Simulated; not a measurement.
# Tc of CuAgW in the AlB2 type from its phonons, part 2 of 2

Aim: the phonon-mediated transition temperature of CuAgW in the AlB2 type at ambient pressure, over a range of μ*. The cell shown first is a relaxed one, from steps not shown here.

DFT LDA, scalar-relativistic, plane waves, PAW; PAW set soft_1.

So far, log mean phonon energy ħω_log (meV): step 2 (coupling and resistivity: q 3×3×3, k 6×6×9, scattering …) 14.5.

The structure was built from a prototype and need not be the compound's stable phase.

**3. Coupling and resistivity: scattering mesh 18×18×20**

The next rung changes the scattering mesh, which samples the Fermi surface.

The input, input.yaml:

```yaml
crystal:
  lattice:
    - [4.3411787984, 0.0, 0.0]
    - [-2.1705893992, 3.7595711218, 0.0]
    - [0.0, 0.0, 2.5811103205]
  atoms:
    - { symbol: W, position: [0.0, 0.0, 0.0] }
    - { symbol: Cu, position: [0.3333333333, 0.6666666667, 0.5] }
    - { symbol: Ag, position: [0.6666666667, 0.3333333333, 0.5] }
kpoints:
  mp_grid: { grid: [6, 6, 9] }
hamiltonian:
  xc: lda
  pseudopotentials: { kind: paw, paw: { folder: soft_1 }, xc_functional: pbe }
scf:
  occupations: { method: methfessel_paxton, width: 0.2 }
output:
  eigenvalues: true
phonons:
  method: dfpt
  qmesh: [3, 3, 3]
  temperatures: { t_max: 1000, t_step: 50 }
  qpath:
    path:
      - [[0.0, 0.0, 0.0], [0.5, 0.0, 0.0], [0.33333333, 0.33333333, 0.0], [0.0, 0.0, 0.0], [0.0, 0.0, 0.5], [0.5, 0.0, 0.5], [0.33333333, 0.33333333, 0.5], [0.0, 0.0, 0.5]]
      - [[0.5, 0.0, 0.5], [0.5, 0.0, 0.0]]
      - [[0.33333333, 0.33333333, 0.5], [0.33333333, 0.33333333, 0.0]]
    npoints: 10
  electrical_resistivity:
    mesh: [18, 18, 20]
    temperatures: [20.0, 50.0, 77.0, 100.0, 150.0, 200.0, 300.0, 400.0, 600.0, 800.0]
  superconductivity: { mesh: [18, 18, 20] }
```

Command:

```
$ dft run input.yaml --threads 4 --pin off --max-ram 12288MiB --backend cpu --events-out ev --progress --plain --runs-dir out
```

Numbers of over 12 decimals in the logs are rounded to 6 here.

The program printed:

```text
[...]
Crystal: 3 atoms, lattice volume = 42.126 Å³
Basis set: ecut = 420 eV, 831 PW (Γ), exchange–correlation on 60×60×36 points (8 copies of the dense FFT grid, shifted against one another)
Bands: 32, of which v1, the nominal top of the filled ones, is band 26 counted from 1 (25 counted from 0)
Symmetry: 12 space group operations
k-points: 35 of 324 (time reversal used)
[...]
SCF iter   1: F=—  HF=-24144.566896 eV  |F-HF|=—  |Δ(HF+E_count)|=         —  Δρ=1.62e-1  dr2=7.95e0  ethr=3.10e-3  ⟨swp⟩=4.3  Hψ=3626  notcnv=0
[...]
SCF iter  10: F=-24142.900649 eV  HF=-24142.900649 eV  |F-HF|=7.28e-12  |Δ(HF+E_count)|=  5.09e-11  S|Δr|=    0.00e0  Δρ=1.59e-7  dr2=6.83e-12  ethr=1.00e-12  ⟨swp⟩=6.0  Hψ=5041  notcnv=0
SCF 1 converged in 10 iterations: F = -24142.900649 eV  dr2 = 6.83e-12
[...]
SCF iter   3: F=-24142.900649 eV  HF=-24142.900649 eV  |F-HF|=0.00e0  |Δ(HF+E_count)|=  1.46e-11  S|Δr|=    0.00e0  Δρ=1.62e-7  dr2=7.26e-12  ethr=1.00e-12  ⟨swp⟩=1.4  Hψ=2434  notcnv=0
SCF 2 converged in 3 iterations: F = -24142.900649 eV  dr2 = 7.26e-12
[...]
NSCF: frozen V_eff on 35 k-points
[...]
SCF iter   1: F=—  HF=-24144.566896 eV  |F-HF|=—  |Δ(HF+E_count)|=         —  Δρ=1.62e-1  dr2=7.95e0  ethr=3.10e-3  ⟨swp⟩=4.3  Hψ=3626  notcnv=0
[...]
SCF iter  10: F=-24142.900649 eV  HF=-24142.900649 eV  |F-HF|=7.28e-12  |Δ(HF+E_count)|=  5.09e-11  S|Δr|=    0.00e0  Δρ=1.59e-7  dr2=6.92e-12  ethr=1.00e-12  ⟨swp⟩=2.0  Hψ=3208  notcnv=0
SCF 3 converged in 10 iterations: F = -24142.900649 eV  dr2 = 6.92e-12
[...]
SCF converged after 10 iterations
[...]
Free energy (F): -24142.900649 eV
[...]
Internal energy: -24142.895883 eV  (E = F + TS)
E sigma→0 (E₀):  -24142.899458 eV
Entropy (-TS):   -0.004767 eV (-1.589 meV/atom)
Fermi energy:    20.368232 eV
[...]
--- Band table (eV; the first three rows and the last of 35) ---
  k-point 0: bands = [... 22 lower, 17.3994, 17.3994, 17.6160, 17.6160, 23.3675, 23.3675, 24.6165, 25.5135, ... 2 higher]
  k-point 1: bands = [... 22 lower, 17.1863, 17.5953, 18.2325, 18.2325, 22.3132, 22.3132, 24.7368, 26.6059, ... 2 higher]
  k-point 2: bands = [... 22 lower, 16.9119, 19.2790, 19.3264, 19.3264, 20.9309, 20.9309, 25.1090, 27.4675, ... 2 higher]
  k-point 34: bands = [... 22 lower, 18.1257, 18.2343, 19.2507, 19.4549, 21.3056, 22.6043, 23.8036, 24.0488, ... 2 higher]
[...]
ASR residual: 5.065e-5 → 0.000e0 eV/Å²; symmetrization residual: 1.809e-7 eV/Å²
  ASR residual per site (eV/Å²): 5.07e-5 3.84e-5 1.61e-5
  Γ frequencies (cm⁻¹): 0.00 0.00 0.00 52.09 123.49 158.98 158.98 239.12 239.12
--- Phonons (arbitrary-q DFPT): 6 irreducible q on the 3×3×3 mesh ---
[...]
interpolated dispersion: 93 rows × 9 modes
[...]
--- Electrical resistivity: potentials and phonons of a 3×3×3 supercell ---
[...]
at the Fermi level of each mesh (of a tensor a third of its trace):
[...]
18×18×20                     1.3919              4.5097    0.4825    0.5567          14.549
         9×9×10                     1.4150              4.8233    0.4843    0.4976          14.525
  resistivity on the deck's mesh, µΩ·cm:
[...]
20.00     4.8518e-2              no     5.1750e-2     5.1750e-2     4.2052e-2       9.6221e-2         5.2759e-2
     50.00      1.8217e0              no      1.7372e0      1.7372e0      1.9908e0        2.3902e0          1.8121e0
     77.00      4.9217e0              no      4.7019e0      4.7019e0      5.3612e0        5.6846e0          4.8840e0
    100.00      7.7547e0              no      7.4418e0      7.4418e0      8.3805e0        8.5940e0          7.6994e0
    150.00      1.3723e1              no      1.3239e1      1.3239e1      1.4691e1        1.4778e1          1.3638e1
    200.00      1.9330e1              no      1.8709e1      1.8709e1      2.0574e1        2.0707e1          1.9224e1
    300.00      2.9619e1              no      2.8977e1      2.8977e1      3.0904e1        3.1782e1          2.9499e1
    400.00      3.8948e1              no      3.8743e1      3.8743e1      3.9358e1        4.1906e1          3.8845e1
    600.00      5.6015e1              no      5.7789e1      5.7789e1      5.2468e1        6.0355e1          5.5956e1
    800.00      7.2217e1              no      7.6901e1      7.6901e1      6.2851e1        7.7732e1          7.2127e1
[...]
not converged in the mesh (λ_tr; the resistivity at 20 K by 18.55 %; the resistivity at 50 K by 32.69 %; the resistivity at 77 K by 32.36 %; the resistivity at 100 K by 32.15 %; the resistivity at 150 K by 32.11 %; the resistivity at 200 K by 32.02 %; the resistivity at 300 K by 30.73 %; the resistivity at 400 K by 28.39 %; the resistivity at 600 K by 23.08 %; the resistivity at 800 K by 18.39 %): between neighbour [...]
  vibrations of 27 cells: unjudged by the run; compare a larger repeat
[...]
--- Superconductivity: potentials and phonons of a 3×3×3 supercell ---
           mesh         λ    ħω_log (meV)  μ* declared at (meV)
       18×18×20    0.4825          14.549               16.542
         9×9×10    0.4843          14.525               16.572
  λ by the species' shares of the modes' patterns: W 0.2528, Cu 0.1134, Ag 0.1163
[...]
0.08      2.397         2.450         2.287         2.310         2.725         2.718          2.719
      0.10      1.775         1.811         1.649         1.665         2.075         2.068          2.068
      0.12      1.254         1.277         1.135         1.146         1.537         1.533          1.533
      0.13      1.031         1.049         0.922         0.932         1.309         1.306          1.306
      0.14      0.834         0.848         0.738         0.747         1.106         1.105          1.105
      0.16      0.513         0.521         0.446         0.454         0.772         0.774          0.774
      0.20      0.138         0.140         0.121         0.126         0.343         0.349          0.348
[...]
converged in the mesh: between neighbouring meshes, the two finest first, λ moves by 0.37 % and the anisotropic transition temperature over the full bandwidth at μ* = 0.13 by 4.91 %; converged means that the two finest part by at most 2.00 % and 5.00 %
  vibrations of 27 cells: unjudged by the run; compare a larger repeat
[...]
```

It took 17 min on 4 threads of Arm Neoverse V1, shared host; peak memory 5.8 GiB.

Numbers from this step:

```
resistivity at 300 K                 : 29.62 μΩ cm, mean of the axes
coupling constant λ                  : 0.4825
density of states at the Fermi level : 1.392 states/eV a spin and cell
log mean phonon energy ħω_log        : 14.55 meV
transport coupling constant λ_tr     : 0.504, 0.504, 0.6622 (xx, yy, zz)
Drude plasma energy                  : 4.369, 4.369, 4.779 eV (xx, yy, zz)
resistivity times mean free path     : 9.403, 9.403, 11.68 × 10⁻¹⁶ Ω m² (xx, yy, zz)
second-moment phonon energy ħω₂      : 16.54 meV
```

Transition temperatures:

```csv
μ*,McMillan Tc (K),Allen–Dynes Tc (K),isotropic Fermi-surface Tc (K),isotropic full bandwidth Tc (K),anisotropic Fermi-surface Tc (K),anisotropic full bandwidth Tc (K),anisotropic narrow window Tc (K)
0.08,2.4,2.45,2.29,2.31,2.73,2.72,2.72
0.1,1.78,1.81,1.65,1.66,2.07,2.07,2.07
0.12,1.25,1.28,1.14,1.15,1.54,1.53,1.53
0.13,1.03,1.05,0.922,0.932,1.31,1.31,1.31
0.14,0.834,0.848,0.738,0.747,1.11,1.11,1.11
0.16,0.513,0.521,0.446,0.454,0.772,0.774,0.774
0.2,0.138,0.14,0.121,0.126,0.343,0.349,0.348
```

Eliashberg function α²F against phonon energy; read off at these points:

```csv
phonon energy (meV),α²F,α²F tr
1.0,3.6e-5,0
2.0,5.4e-4,2.2e-4
3.0,0.00143,7.2e-4
4.0,0.00316,0.00198
5.0,0.00590,0.00452
6.0,0.0134,0.0118
7.0,0.0214,0.0226
8.0,0.0334,0.0361
9.0,0.0668,0.0735
10.0,0.109,0.143
11.0,0.147,0.201
12.0,0.240,0.299
13.0,0.475,0.540
13.3,0.673,0.779
14.0,0.293,0.397
15.0,0.291,0.429
16.0,0.311,0.427
17.0,0.240,0.265
18.0,0.173,0.200
19.0,0.172,0.167
19.3,0.200,0.188
20.0,0.120,0.115
21.0,0.149,0.139
22.0,0.0350,0.0294
23.0,0.0167,0.0132
24.0,0.0125,0.0111
25.0,0.0210,0.0141
26.0,0.0982,0.0642
26.6,0.160,0.109
27.0,0.112,0.0795
28.0,0.0719,0.0543
29.0,0.124,0.0949
30.0,0.253,0.188
30.2,0.268,0.195
31.0,0.0127,0.0132
32.0,0.0206,0.0219
33.0,0.0225,0.0244
```

The Eliashberg function α²F has structure finer than the step of the table below, so its rows give means over 1 meV, whole bins alone (the curve runs from 0.13 to 33.0 meV). Peaks (meV: height): α²F 13.3: 0.714, 15.9: 0.317, 26.6: 0.167, 30.2: 0.269; W 13.3: 0.597, 15.9: 0.216; Cu 19.3: 0.084, 26.6: 0.101, 29.1: 0.118, 30.2: 0.142; Ag 12.8: 0.124, 16.7: 0.0588, 26.6: 0.0586, 30.2: 0.119.

Eliashberg function α²F against phonon energy; means over each step:

```csv
phonon energy (meV),α²F,W,Cu,Ag
1,7.1e-5,2.4e-5,3.7e-6,2.0e-5
2,5.5e-4,2.5e-4,1.1e-4,1.6e-4
3,0.00148,7.5e-4,2.8e-4,4.3e-4
4,0.00320,0.00164,6.1e-4,9.4e-4
5,0.00639,0.00298,0.00150,0.00189
6,0.0134,0.00506,0.00421,0.00407
7,0.0215,0.00807,0.00699,0.00647
8,0.0341,0.0136,0.0106,0.00990
9,0.0707,0.0332,0.0189,0.0187
10,0.111,0.0569,0.0240,0.0302
11,0.148,0.0796,0.0274,0.0409
12,0.256,0.148,0.0439,0.0644
13,0.522,0.377,0.0562,0.0895
14,0.359,0.276,0.0378,0.0448
15,0.262,0.183,0.0377,0.0409
16,0.291,0.190,0.0511,0.0505
17,0.232,0.116,0.0625,0.0539
18,0.169,0.0702,0.0625,0.0359
19,0.160,0.0527,0.0641,0.0432
20,0.129,0.0422,0.0564,0.0304
21,0.129,0.0579,0.0317,0.0391
22,0.0420,0.00852,0.0114,0.0221
23,0.0170,0.00210,0.00461,0.0104
24,0.0121,0.00121,0.00273,0.00821
25,0.0268,8.7e-4,0.0168,0.00914
26,0.103,0.00511,0.0663,0.0316
27,0.117,0.00481,0.0675,0.0449
28,0.0737,0.00251,0.0400,0.0312
29,0.130,0.00236,0.0744,0.0534
30,0.227,0.00626,0.118,0.103
31,0.0374,0.00106,0.0133,0.0231
32,0.0213,2.1e-4,2.0e-4,0.0209
```

Anisotropic full-bandwidth solution, weighted at the Fermi level. Gaps:

```csv
mu*,T (K),mean gap (meV),5 % (meV),95 % (meV),mean Z
0.1,0.517,0.283,0.184,0.379,1.49
0.1,1.03,0.267,0.172,0.358,1.49
0.1,1.55,0.213,0.135,0.285,1.49
0.1,1.86,0.143,0.0898,0.191,1.49
0.13,0.327,0.172,0.0993,0.239,1.49
0.13,0.653,0.161,0.0923,0.225,1.49
0.13,0.98,0.128,0.0719,0.178,1.49
0.13,1.18,0.0852,0.0475,0.119,1.49
0.16,0.194,0.0961,0.047,0.141,1.49
0.16,0.387,0.0897,0.0432,0.131,1.49
0.16,0.581,0.0707,0.0334,0.104,1.49
0.16,0.697,0.047,0.0219,0.069,1.49
```

Table of dTc/da2F by phonon energy:

```
phonon energy (meV)  dTc/da2F (K/meV)
                  1                 -
                  2              5.05
                  3              4.25
                  4              3.66
                  5              3.22
                  6              2.88
                  7              2.59
                  8              2.36
                  9              2.17
                 10              2.00
                 11              1.85
                 12              1.73
                 13              1.62
                 14              1.52
                 15              1.43
                 16              1.35
                 17              1.28
                 18              1.21
                 19              1.15
                 20              1.09
                 21              1.04
                 22             0.996
                 23             0.954
                 24             0.914
                 25             0.877
                 26             0.842
                 27             0.809
                 28             0.780
                 29             0.751
                 30             0.724
                 31             0.699
                 32             0.675
                 33             0.653
```

Table of share of the Fermi-level states by lambda of a state:

| lambda of a state | share of the Fermi-level states |
| --- | --- |
| 0.340 | 0.128 |
| 0.358 | 0.031 |
| 0.375 | 0.130 |
| 0.393 | 0.0045 |
| 0.411 | 0.0829 |
| 0.429 | 0.0255 |
| 0.447 | 0.0282 |
| 0.465 | 0.0254 |
| 0.482 | 0.0378 |
| 0.500 | 0.0534 |
| 0.518 | 0.0197 |
| 0.536 | 0.042 |
| 0.554 | 0.0906 |
| 0.571 | 0.106 |
| 0.589 | 0.115 |
| 0.607 | 0.0248 |
| 0.625 | 0.0184 |
| 0.643 | 0.0117 |
| 0.660 | 5.0e-4 |
| 0.678 | 0.0029 |
| 0.696 | 8.0e-4 |
| 0.714 | 0.0039 |
| 0.732 | 0.0127 |
| 0.750 | 0.0052 |

**4. Summary of results**

```yaml
meshes: q 3×3×3, k 6×6×9, scattering 18×18×20
coupling_constant_lambda: 0.482
log_mean_phonon_energy_omega_log: 14.6 meV
allen_dynes_tc_at_mu_star_0p1: 1.81 K
allen_dynes_tc_at_mu_star_0p13: 1.05 K
anisotropic_eliashberg_tc_at_mu_star_0p1: 2.07 K
anisotropic_eliashberg_tc_at_mu_star_0p13: 1.31 K
```

What this shows: In the last run (LDA, q 3×3×3, k 6×6×9, scattering 18×18×20), with λ = 0.48 and ħω_log = 14.6 meV, Tc at μ* = 0.13 is 1.0 K by McMillan's formula, 1.1 K by Allen and Dynes's and 1.3 K by the anisotropic Eliashberg equations. Raising μ* from 0.10 to 0.16 lowers the Allen–Dynes value from 1.8 to 0.52 K. The mean gap at a quarter of Tc gives 2Δ/k_B Tc = 3.05, against 3.53 in weak-coupling theory. The gap spreads from 0.099 to 0.24 meV over nine tenths of the Fermi surface. The run's transport test calls it not converged in the mesh; ρ(300 K) moves by 31 % in the component that moves most. These meshes are coarse. Over the runs, λ takes the values 0.465 and 0.482, in the order shown. No spin–orbit coupling, which matters for W. The structure is a hand-built model. The compound is a prototype filled by a generator; whether it can be made, and whether it orders so, was not tested. μ* is a typed number, phonons are harmonic, and spin fluctuations are left out; at μ* = 0.13 McMillan's formula turns 1 % in λ into about 5.4 % in Tc.

[Logs are printed without paths, hosts, clocks, repeated set-up lines and the standing remarks that a program may print on its own settings, such as how far it seeks lower states.]

[Hosts, paths, dates, database ids (printed as entryN), source tags and the programs' standing remarks are cut or masked in the printed files.]
